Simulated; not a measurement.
## Mg2InCuTe4: complex band structure

Aim: relax a made-up compound, Mg2InCuTe4, and see how good a tunnel barrier it would be. It is built by putting Cu for Ag, Mg for Zn in the Zn2InAgTe4 structure of space group I-42m, with the volume rescaled by atomic radii. The parent structure comes from the Materials Project.

Calculated with an electronic-structure code; PBEsol DFT, plane waves, PAW files, in the first sound run; inputs show where later runs differ.

Most raw output is cut from this account.

The structure was built from a prototype and need not be the compound's stable phase.

### Step 1. The starting structure

It takes space group I-42m (No. 121, tetragonal). Conventional cell: a = 6.464 Å, b = 6.464 Å, c = 12.859 Å, α = 90.00°, β = 90.00°, γ = 90.00°. Nearest to Mg lie 4 Te at 2.74 Å. Nearest to In lie 4 Te at 2.88 Å. Nearest to Cu lie 4 Te at 2.83 Å. Te has 2 Mg at 2.74 Å and 1 Cu at 2.83 Å and 1 In at 2.88 Å nearest. It derives from Zn2InAgTe4. Cu for Ag, Mg for Zn in the Zn2InAgTe4 structure of space group I-42m. Farther neighbours and most contacts between anions are not listed.

### Step 2. Cell and atoms at rest

The substituted atoms don't fit the parent's cell, so cell and atoms relax together. A small smearing keeps the run stable in case the gap closes on the way.

Contents of input.yaml:

```yaml
crystal:
  lattice:
    - [-3.2319288324, 3.2319288324, 6.429320035]
    - [3.2319288324, -3.2319288324, 6.429320035]
    - [3.2319288324, 3.2319288324, -6.429320035]
  atoms:
    - { symbol: Mg, position: [0.75, 0.25, 0.5] }
    - { symbol: Mg, position: [0.25, 0.75, 0.5] }
    - { symbol: In, position: [0.5, 0.5, 0.0] }
    - { symbol: Cu, position: [0.0, 0.0, 0.0] }
    - { symbol: Te, position: [0.6203575, 0.6203575, 0.506589] }
    - { symbol: Te, position: [0.3796425, 0.8862315, 0.0] }
    - { symbol: Te, position: [0.1137685, 0.1137685, 0.493411] }
    - { symbol: Te, position: [0.8862315, 0.3796425, 0.0] }
kpoints:
  mp_grid: { grid: [6, 6, 6] }
scf:
  occupations: { method: gaussian, width: 0.03 }
hamiltonian:
  xc: pbesol
output:
  forces: true
  stress: true
relax:
  f_tol: 0.02
  max_steps: 60
  cell: {}
```

Command:

```console
$ dft run input.yaml --threads 2 --pin off --max-ram 4096MiB --backend cpu --events-out ev --progress --plain --runs-dir out
```

It took 87 s on 2 threads of Intel Xeon Platinum 8488C (Sapphire Rapids), shared host; peak memory 0.92 GiB.

The steps of the relaxation:

```csv
step,energy less that of the first step (eV),largest force component (eV/Å),pressure (GPa),volume (Å³)
1,0.0000,1.0718,-1.84,268.63
2,-0.6113,0.2185,-0.84,257.61
3,-0.6515,0.0829,-0.53,254.93
4,-0.6639,0.0335,0.07,251.10
5,-0.6644,0.0056,0.00,251.46
6*,-0.6618,0.0056,0.00,251.46
```

Relaxation steps marked * repeat the geometry before them on a plane-wave basis chosen anew for their cell, so energy and pressure can jump there.

Forces are held to the 8 operations that the run works with; a distortion that breaks them can't arise in this run.

```
conventional cell, symmetrised  before   after  change
                         a (Å)   6.464   6.292  -2.7 %
                         b (Å)   6.464   6.292  -2.7 %
                         c (Å)  12.859  12.704  -1.2 %
              volume (Å³/atom)   33.58   31.43  -6.4 %
```

The atoms that moved most (Å, as changes of fractional coordinates times the final cell):

```csv
atom,dx,dy,dz,length
Te5,0.084,0.084,0.174,0.211
Te7,-0.084,-0.084,0.174,0.211
Te6,0.084,-0.084,-0.174,0.211
Te8,-0.084,0.084,-0.174,0.211
```

This step gave:

* free energy: -43548.3369 eV
* Fermi energy: 6.802 eV
* pressure: -0.001583 GPa

The largest force component on a free atom ends at 0.0056 eV/Å.

### Step 3. The bulk crystal and its band edges

The energy window and the wavevectors of the next steps follow from the band edges, so these are searched first, off the mesh as well.

Contents of input.yaml:

```yaml
crystal:
  lattice:
    - [-3.1460047282, 3.1460047282, 6.3518041315]
    - [3.1460047282, -3.1460047282, 6.3518041315]
    - [3.1460047282, 3.1460047282, -6.3518041315]
  atoms:
    - { symbol: Mg, position: [0.75, 0.25, 0.5] }
    - { symbol: Mg, position: [0.25, 0.75, 0.5] }
    - { symbol: In, position: [0.5, 0.5, 0.0] }
    - { symbol: Cu, position: [0.0, 0.0, 0.0] }
    - { symbol: Te, position: [0.6474365693, 0.6474365693, 0.533388688] }
    - { symbol: Te, position: [0.3525634307, 0.8859521187, 0.0] }
    - { symbol: Te, position: [0.1140478813, 0.1140478813, 0.466611312] }
    - { symbol: Te, position: [0.8859521187, 0.3525634307, 0.0] }
kpoints:
  mp_grid: { grid: [6, 6, 6] }
  band_path: { path: [VBM, CBM], npoints: 30 }
scf:
  occupations: { method: fixed }
hamiltonian:
  xc: pbesol
output:
  eigenvalues: true
  write_potential: true
  write_density: true
  volumetric_format: npy
  elf: true
```

Wall time 50 s (2 threads); peak memory 0.93 GiB.

Numbers from this step:

| Property | Result |
| --- | --- |
| Fermi energy | 6.413 eV |
| gap on the k-mesh | 0.7791 eV |
| gap on path | 0.7791 eV, by band count; negative where bands overlap |
| direct gap on path | 0.7791 eV |
| edge places on path | 0, 0 1/A along the path |

Levels at VBM (eV): -5.57, -4.25, -3.47, -3.17, -3.09, -2.60, -2.60, -2.56, -2.56, -2.15, -1.87, -1.87, -1.82, -1.39, -0.04, 0.00, 0.00, 0.78, 1.91, 2.51, 3.78, 3.78, 4.28, 4.48, 4.48, 4.71, 4.89, 5.40, 5.47.

Valence density in the ac plane of the conventional cell at fractional y = 0.000, with atoms of Mg and In and Cu within 0.2 Å of it. It is the smooth field of the valence electrons, not physical close to the nuclei.

Ten steps, logarithmic in the rise over the least value, from '_' (0 e/Å³) to '@' (39 e/Å³), each cell a mean:
```
%%++::______________________..==##
::..__________________________..::
__________________________________
__________________________________
______________..--::______________
____________..++%%##--____________
______________==##**::____________
________________..________________
__________________________________
__________________________________
==::..______________________..::--
##++::______________________..==**
**==::______________________..--++
::::..________________________..::
__________________________________
__________________________________
______________..--::______________
____________..++%%##--____________
______________==##**::____________
________________..________________
__________________________________
__________________________________
==::..________________________..--
@@**::______________________..==@@
```
Columns run along a (6.3 Å), rows up along c (12.7 Å), edges of the conventional cell, whose origin can differ from the input's. Atoms in or near the plane, at fractional coordinates: Mg at (0.50, 0.75), Mg at (0.50, 0.25), In at (0.00, 0.50), Cu at (0.00, 0.00).

Electrostatic potential energy in the ac plane of the conventional cell at fractional y = 0.000, with atoms of Mg and In and Cu within 0.2 Å of it. With pseudopotentials it is smooth inside the atoms' cores, unlike the true potential.

Ten even steps from '_' (-41 eV) to '@' (11 eV), each cell a mean:
```
__::##@@@@@@@@@@@@@@@@@@@@@@%%==__
**##@@@@@@@@@@@@@@@@@@@@@@@@@@%%**
@@@@@@@@@@@@@@@@@@@@@@@@@@@@@@@@@@
@@@@@@@@@@@@@@@@%%%%@@@@@@@@@@@@@@
@@@@@@@@@@@@%%**==++##%%@@@@@@@@@@
@@@@@@@@@@%%**..____==%%@@@@@@@@@@
@@@@@@@@@@%%##::__..++%%@@@@@@@@@@
@@@@@@@@@@@@%%##**##%%@@@@@@@@@@@@
@@@@@@@@@@@@@@@@@@@@@@@@@@@@@@@@@@
%%%%@@@@@@@@@@@@@@@@@@@@@@@@@@%%%%
--==##@@@@@@@@@@@@@@@@@@@@@@%%++--
__..==%%@@@@@@@@@@@@@@@@@@@@**::__
__..++%%@@@@@@@@@@@@@@@@@@@@##--__
==**%%@@@@@@@@@@@@@@@@@@@@@@%%##++
@@@@@@@@@@@@@@@@@@@@@@@@@@@@@@@@@@
@@@@@@@@@@@@@@@@%%%%@@@@@@@@@@@@@@
@@@@@@@@@@@@%%**==++##%%@@@@@@@@@@
@@@@@@@@@@%%**..____==%%@@@@@@@@@@
@@@@@@@@@@%%##::__..++%%@@@@@@@@@@
@@@@@@@@@@@@%%##**##%%@@@@@@@@@@@@
@@@@@@@@@@@@@@@@@@@@@@@@@@@@@@@@@@
@@@@@@@@@@@@@@@@@@@@@@@@@@@@@@@@@@
--**%%@@@@@@@@@@@@@@@@@@@@@@@@##==
__..**@@@@@@@@@@@@@@@@@@@@@@%%--__
```
Columns run along a (6.3 Å; values clipped at the 3rd and 97th percentile), rows up along c (12.7 Å), edges of the conventional cell, whose origin can differ from the input's. Atoms in or near the plane, at fractional coordinates: Mg at (0.50, 0.75), Mg at (0.50, 0.25), In at (0.00, 0.50), Cu at (0.00, 0.00).

ELF in the ac plane of the conventional cell at fractional y = 0.000, with atoms of Mg and In and Cu within 0.2 Å of it. It is the smooth field of the valence electrons, not physical close to the nuclei.

Ten even steps from '0' (0.01) to '9' (0.72), each cell a mean:
```
74222210000122226
22356531002465422
23578863125888642
12578973125998631
01246631221575310
00012114442122100
00012214442122100
00235631112564210
12357763125776432
23456642113565432
23334320001234332
01322100000012320
01332100000123320
33344421002344333
23456653124666432
11357763125776421
00134521221453200
00012114442021000
00123214442133100
01357841113686420
13578974126998642
23467763114787532
32245421001344322
94222100000112238
```
Columns run along a (6.3 Å), rows up along c (12.7 Å), edges of the conventional cell, whose origin can differ from the input's. Atoms in or near the plane, at fractional coordinates: Mg at (0.50, 0.75), Mg at (0.50, 0.25), In at (0.00, 0.50), Cu at (0.00, 0.00).

The searched edges give 0.779 eV, as on the mesh.

### Step 4. Complex bands

This step: PBEsol DFT, plane waves, PAW files; complex bands by layer matching along the plane's normal.

The same crystal is laid in a cell whose first two vectors span the (001) plane (indices of the standard conventional cell, whose axes can be ordered otherwise than in the bulk input). At fixed energy and wavevector in the plane the solver finds all kz, real and complex. A few wavevectors are listed, (0, 0) and (0.5, 0) in units of the plane's reciprocal vectors; the slowest state needn't be among them.

Contents of input.yaml:

```yaml
crystal:
  lattice:
    - [6.292009456, 0.0, 0.0]
    - [0.0, 6.292009456, 0.0]
    - [3.146004728, 3.146004728, 6.351804132]
  atoms:
    - { symbol: Mg, position: [0.75, 0.25, 0.5] }
    - { symbol: Mg, position: [0.25, 0.75, 0.5] }
    - { symbol: In, position: [0.5, 0.5, 0.0] }
    - { symbol: Cu, position: [0.0, 0.0, 0.0] }
    - { symbol: Te, position: [0.8859521187, 0.8859521187, 0.7614844506] }
    - { symbol: Te, position: [0.6474365693, 0.1140478813, 0.2385155494] }
    - { symbol: Te, position: [0.3525634307, 0.3525634307, 0.7614844506] }
    - { symbol: Te, position: [0.1140478813, 0.6474365693, 0.2385155494] }
kpoints:
  mp_grid: { grid: [4, 4, 4] }
scf:
  occupations: { method: fixed }
hamiltonian:
  xc: pbesol
output:
  eigenvalues: true
  transmission:
    leads: [[0, 0]]
    kpoints: [[0.0, 0.0], [0.5, 0.0]]
    e_range: [-1.0, 1.78]
    de: 0.07
```

Wall time 68 s (2 threads); peak memory 1.2 GiB.

This step gave:

| Item | Value |
| --- | --- |
| free energy | -43548.3324 eV |
| Fermi energy | 6.414 eV |
| gap on the k-mesh | 0.7782 eV |
| level to which the leads are filled | 0.3891 eV from the Fermi level |
| decay constant at the filling level, zone centre | 0.07699 Å⁻¹ |
| decay constant at the filling level, slowest listed point | 0.077 Å⁻¹ |

K parallel (0, 0); values up to 1.5 1/Å, a degenerate pair printed once or twice; energies at which all values exceed this have no row. Table of Im kz of the slowest decaying states by energy, zero at the highest filled level on the SCF mesh:

| energy (eV) | decay 1 (Å⁻¹) | decay 2 (Å⁻¹) | decay 3 (Å⁻¹) | decay 4 (Å⁻¹) |
| --- | --- | --- | --- | --- |
| -1.00 | 0.202 | 0.273 | 0.293 | 0.488 |
| -0.79 | 0.219 | 0.251 | 0.318 | 0.431 |
| -0.58 | 0.128 | 0.267 | 0.327 | 0.327 |
| -0.44 | 0.271 | 0.329 | 0.406 | 0.800 |
| -0.23 | 0.271 | 0.329 | 0.399 | 0.708 |
| -0.02 | 0.0223 | 0.267 | 0.324 | 0.393 |
| 0.19 | 0.0693 | 0.182 | 0.258 | 0.317 |
| 0.40 | 0.0770 | 0.244 | 0.247 | 0.306 |
| 0.54 | 0.0705 | 0.232 | 0.276 | 0.296 |
| 0.75 | 0.0288 | 0.208 | 0.280 | 0.307 |
| 0.96 | 0.173 | 0.260 | 0.329 | 0.352 |
| 1.17 | 0.108 | 0.236 | 0.338 | 0.345 |
| 1.31 | 0.217 | 0.217 | 0.328 | 0.352 |
| 1.52 | 0.0995 | 0.182 | 0.282 | 0.312 |
| 1.73 | 0.135 | 0.148 | 0.189 | 0.292 |

K parallel (0, 0). Re kz of states that move upwards against energy, zero at the highest filled level on the SCF mesh:

```
energy (eV)  channel 1 (Å⁻¹)  channel 2 (Å⁻¹)  channel 3 (Å⁻¹)
      -1.00           -0.386                -                -
      -0.86           -0.279                -                -
      -0.72           -0.224                -                -
      -0.58           -0.181                -                -
      -0.51           -0.161                -                -
      -0.37           -0.331           -0.331           -0.124
      -0.23           -0.237           -0.237          -0.0864
      -0.09           -0.139           -0.139          -0.0414
      -0.02          -0.0634          -0.0634                -
       0.05                -                -                -
       0.19                -                -                -
       0.33                -                -                -
       0.40                -                -                -
       0.54                -                -                -
       0.68                -                -                -
       0.82           0.0371                -                -
       0.96           0.0855                -                -
       1.10            0.127                -                -
       1.24            0.172                -                -
       1.31           -0.410            0.202                -
       1.45                -                -                -
       1.59                -                -                -
       1.73                -                -                -
```

K parallel (0.5, 0); values up to 1.5 1/Å, a degenerate pair printed once or twice; energies at which all values exceed this have no row. The Im kz of the slowest decaying states by energy, zero at the highest filled level on the SCF mesh:

```csv
energy (eV),decay 1 (Å⁻¹),decay 2 (Å⁻¹),decay 3 (Å⁻¹),decay 4 (Å⁻¹)
-1.00,0.0239,0.181,0.831,1.17
-0.86,0.210,0.877,1.20,1.29
-0.79,0.116,0.218,0.926,1.21
-0.65,0.198,0.219,0.906,1.14
-0.58,0.0282,0.209,0.219,0.848
-0.44,0.150,0.247,0.781,1.20
-0.37,0.194,0.258,0.757,1.22
-0.23,0.244,0.273,0.717,1.24
-0.16,0.262,0.280,0.699,1.22
-0.02,0.289,0.289,0.667,1.18
0.12,0.296,0.310,0.639,1.15
0.19,0.298,0.318,0.626,1.13
0.33,0.302,0.332,0.601,1.10
0.40,0.303,0.338,0.589,1.09
0.54,0.303,0.347,0.567,1.06
0.61,0.303,0.350,0.556,1.05
0.75,0.301,0.355,0.536,1.03
0.89,0.297,0.357,0.516,1.00
0.96,0.295,0.358,0.507,0.993
1.10,0.289,0.357,0.489,0.970
1.17,0.285,0.356,0.480,0.959
1.31,0.276,0.351,0.463,0.936
1.38,0.271,0.348,0.455,0.925
1.52,0.259,0.340,0.440,0.902
1.59,0.252,0.335,0.433,0.891
1.73,0.234,0.322,0.418,0.868
```

At the listed wavevectors the last open channel is at -0.02 eV and the next at +0.82 eV on the grid. At +0.40 eV, the grid energy nearest the filling level (the middle of the gap on the SCF mesh), the slowest state at the listed wavevectors decays with κ = 0.077 Å⁻¹, its amplitude falling by e over 13 Å. Through 1 nm of this crystal that state's transmission falls by exp(−2 × 0.077 Å⁻¹ × 10 Å) = 0.21.

### Step 5. Band edges at another level, cutoff 500 eV

This step: r2SCAN DFT, plane waves, PAW files.

The edges again with r2SCAN, at the same atoms. Against that run the cutoff is 500 eV against 420.

Contents of input.yaml:

```yaml
crystal:
  lattice:
    - [-3.1460047282, 3.1460047282, 6.3518041315]
    - [3.1460047282, -3.1460047282, 6.3518041315]
    - [3.1460047282, 3.1460047282, -6.3518041315]
  atoms:
    - { symbol: Mg, position: [0.75, 0.25, 0.5] }
    - { symbol: Mg, position: [0.25, 0.75, 0.5] }
    - { symbol: In, position: [0.5, 0.5, 0.0] }
    - { symbol: Cu, position: [0.0, 0.0, 0.0] }
    - { symbol: Te, position: [0.6474365693, 0.6474365693, 0.533388688] }
    - { symbol: Te, position: [0.3525634307, 0.8859521187, 0.0] }
    - { symbol: Te, position: [0.1140478813, 0.1140478813, 0.466611312] }
    - { symbol: Te, position: [0.8859521187, 0.3525634307, 0.0] }
kpoints:
  mp_grid: { grid: [6, 6, 6] }
  band_path: { path: [VBM, CBM], npoints: 30 }
scf:
  occupations: { method: fixed }
hamiltonian:
  xc: r2scan
output:
  eigenvalues: true
```

Wall time 91 s (2 threads); peak memory 1.6 GiB; 3 min of CPU time.

This step gave:

```yaml
free_energy: -44080.6755 eV
fermi_energy: 6.375 eV
gap_on_the_k_mesh: 1.221 eV
gap_on_path: 1.221 eV, by band count; negative where bands overlap
direct_gap_on_path: 1.221 eV
```

Levels at VBM (eV): -5.69, -4.34, -3.57, -3.29, -3.20, -2.71, -2.71, -2.63, -2.63, -2.15, -1.93, -1.93, -1.71, -1.31, -0.04, 0.00, 0.00, 1.22, 2.26, 3.02, 4.13, 4.13, 4.68, 4.90, 4.90, 5.14, 5.43, 5.88, 6.01.

The searched edges give 1.22 eV, as on the mesh.

For the gap on the k-mesh, step 3 gave 0.779 eV; this run, with r2SCAN and cutoff 500 eV, gives 1.22 eV.

### Step 6. Complex bands at another level, cutoff 500 eV

This step: r2SCAN DFT, plane waves, PAW files; complex bands by layer matching along the plane's normal.

The complex bands at that level, over its own gap, at (0, 0) and (0.5, 0).

Contents of input.yaml:

```yaml
crystal:
  lattice:
    - [6.292009456, 0.0, 0.0]
    - [0.0, 6.292009456, 0.0]
    - [3.146004728, 3.146004728, 6.351804132]
  atoms:
    - { symbol: Mg, position: [0.75, 0.25, 0.5] }
    - { symbol: Mg, position: [0.25, 0.75, 0.5] }
    - { symbol: In, position: [0.5, 0.5, 0.0] }
    - { symbol: Cu, position: [0.0, 0.0, 0.0] }
    - { symbol: Te, position: [0.8859521187, 0.8859521187, 0.7614844506] }
    - { symbol: Te, position: [0.6474365693, 0.1140478813, 0.2385155494] }
    - { symbol: Te, position: [0.3525634307, 0.3525634307, 0.7614844506] }
    - { symbol: Te, position: [0.1140478813, 0.6474365693, 0.2385155494] }
kpoints:
  mp_grid: { grid: [4, 4, 4] }
scf:
  occupations: { method: fixed }
hamiltonian:
  xc: r2scan
output:
  eigenvalues: true
  transmission:
    leads: [[0, 0]]
    kpoints: [[0.0, 0.0], [0.5, 0.0]]
    e_range: [-1.0, 2.22]
    de: 0.08
```

The job ended after 1.7 min (2 threads; peak memory 2.3 GiB; 3.3 min of CPU time).

This step gave:

* free energy: -44080.6730 eV
* level to which the leads are filled: 0.6105 eV from the Fermi level
* decay constant at the filling level, zone centre: 0.1169 Å⁻¹
* decay constant at the filling level, slowest listed point: 0.1169 Å⁻¹

K parallel (0, 0); values up to 1.5 1/Å, a degenerate pair printed once or twice; energies at which all values exceed this have no row. Im kz of the slowest decaying states against energy, zero at the highest filled level on the SCF mesh:

```csv
energy (eV),decay 1 (Å⁻¹),decay 2 (Å⁻¹),decay 3 (Å⁻¹),decay 4 (Å⁻¹)
-1.00,0.182,0.305,0.667,0.898
-0.84,0.238,0.266,0.322,0.504
-0.76,0.238,0.254,0.332,0.479
-0.60,0.170,0.272,0.343,0.453
-0.52,0.116,0.277,0.345,0.445
-0.36,0.282,0.349,0.434,0.826
-0.20,0.284,0.349,0.426,0.750
-0.12,0.284,0.348,0.423,0.727
-0.04,0.283,0.347,0.420,0.706
0.04,0.0572,0.0903,0.281,0.345
0.12,0.0783,0.152,0.279,0.343
0.28,0.102,0.220,0.273,0.337
0.44,0.113,0.262,0.265,0.330
0.52,0.116,0.260,0.279,0.326
0.68,0.116,0.248,0.305,0.317
0.76,0.113,0.241,0.311,0.316
0.92,0.102,0.224,0.299,0.334
1.08,0.0770,0.201,0.286,0.348
1.16,0.0532,0.188,0.278,0.354
1.32,0.151,0.262,0.362,0.363
1.40,0.124,0.253,0.357,0.367
1.56,0.233,0.346,0.368,0.373
1.72,0.0684,0.209,0.321,0.334
1.80,0.106,0.196,0.295,0.327
1.96,0.147,0.165,0.235,0.314
2.04,0.147,0.160,0.200,0.306
2.20,0.0974,0.102,0.177,0.290
```

K parallel (0.5, 0); values up to 1.5 1/Å, a degenerate pair printed once or twice; energies at which all values exceed this have no row. Im kz of the slowest decaying states against energy, zero at the highest filled level on the SCF mesh:

```csv
energy (eV),decay 1 (Å⁻¹),decay 2 (Å⁻¹),decay 3 (Å⁻¹),decay 4 (Å⁻¹)
-1.00,0.0606,0.216,0.804,1.16
-0.84,0.234,0.834,1.18,1.24
-0.68,0.185,0.243,0.896,1.22
-0.52,0.224,0.241,0.925,1.14
-0.36,0.198,0.271,0.809,1.20
-0.20,0.258,0.290,0.750,1.25
-0.04,0.295,0.303,0.707,1.24
0.12,0.312,0.321,0.672,1.20
0.28,0.318,0.341,0.641,1.16
0.44,0.321,0.355,0.613,1.12
0.60,0.323,0.366,0.588,1.09
0.76,0.322,0.374,0.565,1.07
0.92,0.320,0.378,0.543,1.04
1.08,0.315,0.380,0.523,1.01
1.24,0.310,0.380,0.503,0.988
1.40,0.302,0.376,0.485,0.964
1.56,0.292,0.370,0.469,0.939
1.72,0.280,0.361,0.453,0.915
1.88,0.265,0.349,0.439,0.890
2.04,0.244,0.334,0.425,0.865
2.20,0.213,0.315,0.411,0.839
```

At the listed wavevectors the last open channel is at -0.04 eV and the next at +1.24 eV on the grid. At +0.60 eV, the grid energy nearest the filling level (the middle of the gap on the SCF mesh), the slowest state at the listed wavevectors decays with κ = 0.117 Å⁻¹, its amplitude falling by e over 8.6 Å; the first such run, plane (001), gave 0.077 Å⁻¹.

(Continued in part 2 of 2.)

[Logs are printed without paths, hosts, clocks, repeated set-up lines and the standing remarks that a program may print on its own settings, such as how far it seeks lower states.]

[Hosts, paths, dates, database ids (printed as entryN), source tags and the programs' standing remarks are cut or masked in the printed files.]
